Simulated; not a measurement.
## 1T-CdCl2 bilayer, AA: dipole of the cell against applied field, fitted and tested on a withheld row

System: 1T-CdCl2 bilayer, AA, 4 Cl and 2 Cd in the cell. Cell as run: a = 3.851, b = 3.851, c = 26.783 Å, angles 90.0, 90.0, 120.0°, 6 atoms. From the study “1T-CdCl2 bilayer (AA) in a perpendicular field”.

Method: plane-wave DFT, PBE-D3(BJ), built-in PAW; response to a field along the normal, atoms held. The program's warnings: xc potential rough in thin density. Semilocal functionals give gaps that are too small, and excitons are not included. Spin-orbit coupling is left out, which matters for the bands of elements this heavy.

Computed values, one withheld:

| applied field (V/Å) | dipole of the cell (e·Å) |
| --- | --- |
| -0.1 | -0.0563 |
| 0 | 0.0000 |
| 0.1 | ? |
| 0.2 | 0.1127 |
| 0.3 | 0.1691 |

Choose a law, fit it, and give the withheld dipole of the cell (applied field = 0.1 V/Å).

**Law.** In a weak field the induced dipole is proportional to the field, so the points should lie on a straight line whose intercept is the permanent dipole. In symbols, p = c0 + c1 F, with dipole of the cell in e·Å.

**Fit.** Least squares on 4 rows: the means are 0.1 for F and 0.056375 for the value; the sums about the means are Sxx = 0.1 and Sxy = 0.05635. So c1 = Sxy/Sxx = 0.5635 and c0 = 0.056375 − c1 × 0.1 = 2.5000e-5.

| applied field (V/Å) | computed | fit | computed − fit |
| --- | --- | --- | --- |
| -0.1 | -0.0563 | -0.05633 | 0.00003 |
| 0 | 0.0000 | 0.00003 | -0.00003 |
| 0.2 | 0.1127 | 0.11273 | -0.00003 |
| 0.3 | 0.1691 | 0.16908 | 0.00002 |

The slope, 0.564 e Å²/V, is the response of the cell; times 14.40 eV Å it is a polarisability volume α of 8.11 Å³. Over the cell's area of 12.84 Å², 4πα/A = 7.94 Å, which in a slab model is d (1 − 1/ε).

**Prediction.** At applied field = 0.1 V/Å the law predicts 0.05638 e·Å. The computed value is 0.0563 e·Å, within one unit of its last digit of the prediction. The row lies between fitted rows, so this is an interpolation. The miss is of the size of the rounding of the printed values.

Measured cost of this study's runs, whether or not they are used above (PBE-D3(BJ), CdCl2, 6 atoms, k-mesh 12×12×1, cutoff 420 eV), all on 2 threads of Intel Xeon at 2.50GHz (Skylake/Cascade Lake), shared host:

| run | runs | wall time |
| --- | --- | --- |
| SCF, bands and DOS | 1 | 50 s |
| SCF and bands | 4 | 54 to 57 s each |

[Hosts, paths, dates, database ids (printed as entryN), source tags and the programs' standing remarks are cut or masked in the printed files.]

[Maps of the electrostatic potential energy from the program leave out the sawtooth potential of an applied field or a dipole correction, so their vacuum need not be flat; planar profiles and work functions include it.]
